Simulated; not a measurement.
# Moving the knobs of a GW run on YAs (honeycomb monolayer)

Aim: change settings of a G0W0 run on YAs (honeycomb monolayer) and see what moves.

Main program and level: unnamed code; G0W0 on PBE, plane waves, PAW.

### Step 1. The starting structure

The cell holds 2 atoms: 1 Y and 1 As. Cell: a = 4.699 Å, b = 4.699 Å, c = 23.200 Å, α = 90.0°, β = 90.0°, γ = 120.0°. Vacuum lies along c.

Coordinates:

```cif
data_structure
_symmetry_space_group_name_H-M 'P 1'
_symmetry_Int_Tables_number 1
_cell_length_a 4.6985
_cell_length_b 4.6985
_cell_length_c 23.2000
_cell_angle_alpha 90.000
_cell_angle_beta 90.000
_cell_angle_gamma 120.000
_cell_volume 443.55
loop_
_atom_site_label
_atom_site_type_symbol
_atom_site_fract_x
_atom_site_fract_y
_atom_site_fract_z
_atom_site_occupancy
Y1 Y 0.33333 0.66667 0.49997 1
As2 As 0.66667 0.33333 0.50003 1
```

The structure was relaxed with PBE. The runs that relaxed it are not among those shown. The default PAW set here is soft_2. Its files were made with PBE. The Coulomb interaction is cut off across the vacuum.

### Step 2. The base run: 6×6×1 mesh, 274 empty bands, screening to 42 eV

G0W0 replaces the xc potential by the self-energy, built once from these orbitals. Only a window of levels is corrected, while the sums run over the empty bands that the input names.

Input file input.yaml:

```yaml
crystal:
  lattice:
    - [4.6985374882, 0.0, 0.0]
    - [-2.3492687441, 4.0690528254, 0.0]
    - [0.0, 0.0, 23.2]
  atoms:
    - { symbol: "Y", position: [0.3333333333, 0.6666666667, 0.4999703186] }
    - { symbol: As, position: [0.6666666667, 0.3333333333, 0.5000296814] }
  periodic: [true, true, false]
kpoints:
  mp_grid: { grid: [6, 6, 1] }
hamiltonian:
  xc: pbe
scf:
  occupations: { method: fixed }
gw:
  n_empty_bands: 274
  ecut_chi: 42.0
  qp_bands: [v2, c2]
  qp_kpoints: band_edges
  screening: { model: contour_deformation }
```

Launch:

```console
$ dft run input.yaml --threads 8 --pin off --max-ram 13824MiB --backend cpu --events-out ev --progress --plain --runs-dir out
```

Numbers of over 12 decimals in the logs are rounded to 6 here.

What it wrote:

```text
Engine: dft, aarch64-unknown-linux-gnu
Pseudopotentials: kind: paw
Pseudopotential: Y, paw, valence charge 11, recommended cutoff 420 eV (normal), Y.paw
Pseudopotential: As, paw, valence charge 15, recommended cutoff 420 eV (normal), As.paw
Functional definition: PBE
  parameter kappa = 0.804
  parameter beta = 0.066725
  exchange = pbe_x(kappa = kappa, mu = beta*pi^2/3)
  correlation = pbe_c(beta = beta)
Crystal: 2 atoms, lattice volume = 443.551 Å³
Basis set: ecut = 420 eV, 8675 PW (Γ)
Bands: 17, of which v1, the nominal top of the filled ones, is band 13 counted from 1 (12 counted from 0)
Symmetry: 6 space group operations
Space group: P3m1 (ITA 156), of the structure as read, at distance tolerance 7.6e-5 Å
k-points: 7 of 36 (time reversal used)
Non-local potential: Y, projectors of the file, l = 0: 3, l = 1: 2, l = 2: 2, l = 3: 1
Non-local potential: As, projectors of the file, l = 0: 2, l = 1: 2, l = 2: 3, l = 3: 1
PAW form: soft (Blöchl's): semilocal exchange-correlation on the pseudo side does not see the compensation charge
PAW one-centre angular grid: Y, 590 points (default); XC on 64 Gauss nodes
PAW one-centre angular grid: As, 590 points (default); XC on 64 Gauss nodes
Initial density: superposition of atomic densities (neutral atoms: chi_scale 0, normalization atom), corrected by the library's trained network
Initial wavefunctions: pseudopotential atomic-orbital guess
Functional: x = pbe(κ = 0.804, μ = 0.219515), c = pbe(β = 0.066725)
SCF iter   1: F=—  HF=-8705.568870 eV  |F-HF|=—  |Δ(HF+E_count)|=         —  Δρ=1.03e-3  dr2=5.57e-3  ethr=1.77e-3  ⟨swp⟩=6.1  Hψ=597  notcnv=0  defer=12
preconditioner: auto → Resta (q_TF=auto, 1.700 Å⁻¹)  ε∞=1.8  [insulator: Δε(μ)=1.658 eV  Ē_g=5.556 eV  n_scr=42 (ndim 8)  ℏωp=5.0 eV  f_vac=0.786  ε∞_Penn≈1.8  vacuum switching on, ρ_ref=2.2e-3 e/Å³]
SCF iter   2: F=—  HF=-8705.568242 eV  |F-HF|=—  |Δ(HF+E_count)|=   6.29e-4  Δρ=4.67e-4  dr2=1.00e-3  ethr=2.14e-5  ⟨swp⟩=3.9  Hψ=296  notcnv=0  defer=13
SCF iter   3: F=—  HF=-8705.568761 eV  |F-HF|=—  |Δ(HF+E_count)|=   5.19e-4  Δρ=1.08e-4  dr2=9.61e-5  ethr=3.86e-6  ⟨swp⟩=2.9  Hψ=202  notcnv=0  defer=13
SCF iter   4: F=—  HF=-8705.568791 eV  |F-HF|=—  |Δ(HF+E_count)|=   3.01e-5  Δρ=4.17e-5  dr2=1.17e-5  ethr=3.69e-7  ⟨swp⟩=3.1  Hψ=236  notcnv=0  defer=13
SCF iter   5: F=—  HF=-8705.568800 eV  |F-HF|=—  |Δ(HF+E_count)|=   8.31e-6  Δρ=1.07e-5  dr2=1.65e-6  ethr=4.51e-8  ⟨swp⟩=3.3  Hψ=246  notcnv=0  defer=13
SCF iter   6: F=—  HF=-8705.568800 eV  |F-HF|=—  |Δ(HF+E_count)|=   7.82e-7  Δρ=4.30e-6  dr2=4.11e-7  ethr=6.36e-9  ⟨swp⟩=3.1  Hψ=200  notcnv=0  defer=13
SCF iter   7: F=-8705.568800 eV  HF=-8705.568800 eV  |F-HF|=4.54e-8  |Δ(HF+E_count)|=   3.31e-8  Δρ=1.91e-6  dr2=1.52e-8  ethr=3.85e-10  ⟨swp⟩=10.3  Hψ=587  notcnv=0
SCF 1 converged in 7 iterations: F = -8705.568800 eV  dr2 = 1.52e-8
[...]
NSCF: frozen V_eff on 7 k-points
G₀W₀ screening: q 1/7
[... further progress lines ...]
SCF converged after 7 iterations
Free energy (F): -8705.568800 eV
Harris-Foulkes:  -8705.568800 eV  (|F-HF|=4.54e-8)
Internal energy: -8705.568800 eV  (E = F + TS)
E sigma→0 (E₀):  -8705.568800 eV
Fermi energy:    -4.496765 eV
--- Per-component energies (eV) ---
  E_band       = -689.356725
  E_kinetic    = 407.424233
  E_local      = -19308.703425  (includes V_loc(G=0)·N_el)
  E_nonlocal   = -621.027712
  E_hartree    = 9465.701431
  E_xc         = -251.986396
  E_vxc        = -277.428307  (∫ρ·V_xc dr)
  E_paw        = -4660.451247  (= ΣΔE_a)
  E_vpaw       = 178.969922  (= ΣTr[D̂ρ^β])
  E_aug_tail   = 0.000011  (compensation charges beyond the density's cutoff)
  E_ewald      = 6263.474304
  E_smearing   = -0.000000  (= −TS)
  E_closure    = 0.000000  (closes the sum)
  Σ components = -8705.568800   (vs F -8705.568800, Δ=0.00e0)
--- Band table (eV; the first three rows and the last of 7) ---
  k-point 0: bands = [... 9 lower, -13.3483, -5.5262, -5.5262, -4.7338, -2.8292, -1.5116, -1.5116, -0.5923]
  k-point 1: bands = [... 9 lower, -13.2329, -5.7459, -5.3216, -4.7760, -2.6273, -1.5913 (-1.5913°), -1.3788, -0.1530]
  k-point 2: bands = [... 9 lower, -12.9948, -5.9988, -4.8465, -4.8229, -2.2533, -1.7394, -1.1703, -1.1537]
  k-point 6: bands = [... 9 lower, -12.8096, -5.7139, -4.8648, -4.8379, -2.4703, -2.4082, -1.9626, -0.2699]
  ° read free of the cell's end (the report's vacuum.weakly_bound_levels)
--- G₀W₀: contour deformation, 6 samples at zero and on the imaginary axis and 2 off it, 36 q-points, 274 empty bands' worth ---
  eigenvalues of the whole cell's RPA ε∞ on this k-mesh (on a slab, of 1 + 4πα/V) = 1.1423, 2.0881, 2.0881; static W/v taken at q = 0 is 0.677830
  gw.qp_kpoints: band_edges: 7 of 7 stored k-points solved, in 1 pass; an edge of the gap read off the rows below is read off those points alone
    ik  band        ε_KS         Σx   Σc(E_QP)       V_xc       Z   E_QP_lin       E_QP  E_QP is
     0    12     -5.5262   -15.7485     1.8104   -13.3789  0.6986    -6.1004    -6.0854  root
     0    13     -4.7338   -12.1475     1.3654    -9.8815  0.7327    -5.6666    -5.6345  root
     0    14     -2.8292    -3.7531    -3.2446    -7.6422  0.7556    -2.1687    -2.1847  root
     0    15     -1.5116    -7.8356    -4.6446   -13.5703  0.6878    -0.3429    -0.4216  root
     1    12     -5.3216   -15.7627     1.7229   -13.4802  0.7053    -5.8948    -5.8811  root
     1    13     -4.7760   -12.3942     1.3085   -10.2320  0.7281    -5.6587    -5.6297  root
     1    14     -2.6273    -4.1455    -3.4728    -8.3330  0.7442    -1.8906    -1.9127  root
     1    15     -1.5913    -7.7496    -4.5498   -13.3863  0.6919    -0.4298    -0.5044  root
[...]
6    12     -4.8648   -14.4041     1.6759   -11.9139  0.7317    -5.7042    -5.6790  root
     6    13     -4.8379   -13.1910     1.1551   -11.3155  0.7169    -5.5782    -5.5584  root
     6    14     -2.4703    -8.8915    -3.2532   -13.2421  0.7361    -1.3314    -1.3728  root
     6    15     -2.4082    -6.6428    -3.6520   -11.2555  0.7285    -1.4101    -1.4475  root
```

Wall time 59 s (8 threads of Arm Neoverse V1, shared host); peak memory 4.8 GiB.

This step gave:

```yaml
bands_summed: 287
plane_waves_in_the_screening_matrix: 295
q_points_in_the_mesh: 36
g0w0_gap_on_the_mesh: 2.866 eV
k_of_the_valence_top: 0, -0.5, 0
k_of_the_conduction_bottom: 0, 0, 0
starting_gap_on_the_mesh: 1.668 eV
z_at_the_valence_top: 0.7303
z_at_the_conduction_bottom: 0.7556
least_direct_g0w0_gap_on_the_computed_points: 3.450 eV
```

The gap on the mesh goes from 1.67 eV to 2.87 eV, a correction of +1.20 eV. Between the two edge states, bare exchange in place of the xc potential would open the gap by 5.94 eV, and correlation takes back 4.75 eV.

### Step 3. Variant: frequency model

Edit input.yaml of step 2 so:

```diff
@@ -20,2 +20,2 @@
   qp_kpoints: band_edges
-  screening: { model: contour_deformation }
+  screening: { model: godby_needs }
```

What it wrote:

```text
[...]
Crystal: 2 atoms, lattice volume = 443.551 Å³
Basis set: ecut = 420 eV, 8675 PW (Γ)
Bands: 17, of which v1, the nominal top of the filled ones, is band 13 counted from 1 (12 counted from 0)
Symmetry: 6 space group operations
[...]
k-points: 7 of 36 (time reversal used)
[...]
SCF iter   1: F=—  HF=-8705.568870 eV  |F-HF|=—  |Δ(HF+E_count)|=         —  Δρ=1.03e-3  dr2=5.57e-3  ethr=1.77e-3  ⟨swp⟩=6.1  Hψ=597  notcnv=0  defer=12
[...]
SCF iter   7: F=-8705.568800 eV  HF=-8705.568800 eV  |F-HF|=4.54e-8  |Δ(HF+E_count)|=   3.31e-8  Δρ=1.91e-6  dr2=1.52e-8  ethr=3.85e-10  ⟨swp⟩=10.3  Hψ=587  notcnv=0
SCF 1 converged in 7 iterations: F = -8705.568800 eV  dr2 = 1.52e-8
[...]
NSCF: frozen V_eff on 7 k-points
G₀W₀ screening: q 1/7
[... further progress lines ...]
SCF converged after 7 iterations
Free energy (F): -8705.568800 eV
[...]
Internal energy: -8705.568800 eV  (E = F + TS)
E sigma→0 (E₀):  -8705.568800 eV
Fermi energy:    -4.496765 eV
[...]
--- Band table (eV; the first three rows and the last of 7) ---
  k-point 0: bands = [... 9 lower, -13.3483, -5.5262, -5.5262, -4.7338, -2.8292, -1.5116, -1.5116, -0.5923]
  k-point 1: bands = [... 9 lower, -13.2329, -5.7459, -5.3216, -4.7760, -2.6273, -1.5913 (-1.5913°), -1.3788, -0.1530]
  k-point 2: bands = [... 9 lower, -12.9948, -5.9988, -4.8465, -4.8229, -2.2533, -1.7394, -1.1703, -1.1537]
  k-point 6: bands = [... 9 lower, -12.8096, -5.7139, -4.8648, -4.8379, -2.4703, -2.4082, -1.9626, -0.2699]
  ° read free of the cell's end (the report's vacuum.weakly_bound_levels)
--- G₀W₀: ω_p = 32.6502 eV, 36 q-points, 274 empty bands' worth ---
[...]
GN-PPA: 1107440/2711995 pairs with Re ω̃² < 0 across q-mesh
[...]
0    12     -5.5262   -15.7485     1.6468   -13.3789  0.7602    -6.2564    -6.2489  root
     0    13     -4.7338   -12.1475     1.1756    -9.8815  0.7838    -5.8389    -5.8242  root
     0    14     -2.8292    -3.7531    -3.2855    -7.6422  0.8128    -2.2206    -2.2256  root
     0    15     -1.5116    -7.8356    -4.5000   -13.5703  0.7706    -0.2526    -0.2769  root
     1    12     -5.3216   -15.7627     1.5736   -13.4802  0.7627    -6.0374    -6.0304  root
     1    13     -4.7760   -12.3942     1.1187   -10.2320  0.7806    -5.8329    -5.8194  root
     1    14     -2.6273    -4.1455    -3.4906    -8.3330  0.8068    -1.9235    -1.9305  root
     1    15     -1.5913    -7.7496    -4.4205   -13.3863  0.7719    -0.3516    -0.3752  root
[...]
6    12     -4.8648   -14.4041     1.5263   -11.9139  0.7772    -5.8409    -5.8286  root
     6    13     -4.8379   -13.1910     0.9726   -11.3155  0.7723    -5.7508    -5.7408  root
     6    14     -2.4703    -8.8915    -3.2352   -13.2421  0.7834    -1.3396    -1.3548  root
     6    15     -2.4082    -6.6428    -3.6468   -11.2555  0.7872    -1.4295    -1.4424  root
```

It took 62 s on 8 threads; peak memory 4.6 GiB; 7.8 min of CPU time.

The G0W0 gap on the mesh is 2.924 eV.

Against the base:

| setting | base | variant |
| --- | --- | --- |
| frequency model | contour deformation | plasmon pole |

| quantity | variant | base |
| --- | --- | --- |
| starting gap on the mesh | 1.668 | 1.668 |
| G0W0 gap on the mesh | 2.924 | 2.866 |
| least direct G0W0 gap on the computed points | 3.599 | 3.450 |
| Z at the valence top | 0.773 | 0.730 |
| Z at the conduction bottom | 0.813 | 0.756 |

### Step 4. Summary of results

* base: 2.87 eV, 59 s
* frequency model: 2.92 eV, 62 s

In words: Frequency model: the gap moves by +0.06 eV. All runs here use a coarse mesh and modest cutoffs; they test settings and are not final values. The mesh in the plane is coarse for a sheet; gap and any exciton binding can still move on denser ones. The many-body steps are scalar-relativistic: spin-orbit coupling is not in them.

[Paths, hosts, dates, memory and timing lines, banners, echoed tables and standing remarks are left out of the program output.]

[Logs are printed without paths, hosts, clocks, repeated set-up lines and the standing remarks that a program may print on its own settings, such as how far it seeks lower states.]

[Runs of the session that timed out or met a known fault of the program may be left out.]

[Cells called generated may have been cut or substituted from an entry of the Crystallography Open Database or the Materials Project.]

[Hosts, paths, dates, database ids (printed as entryN), source tags and the programs' standing remarks are cut or masked in the printed files.]
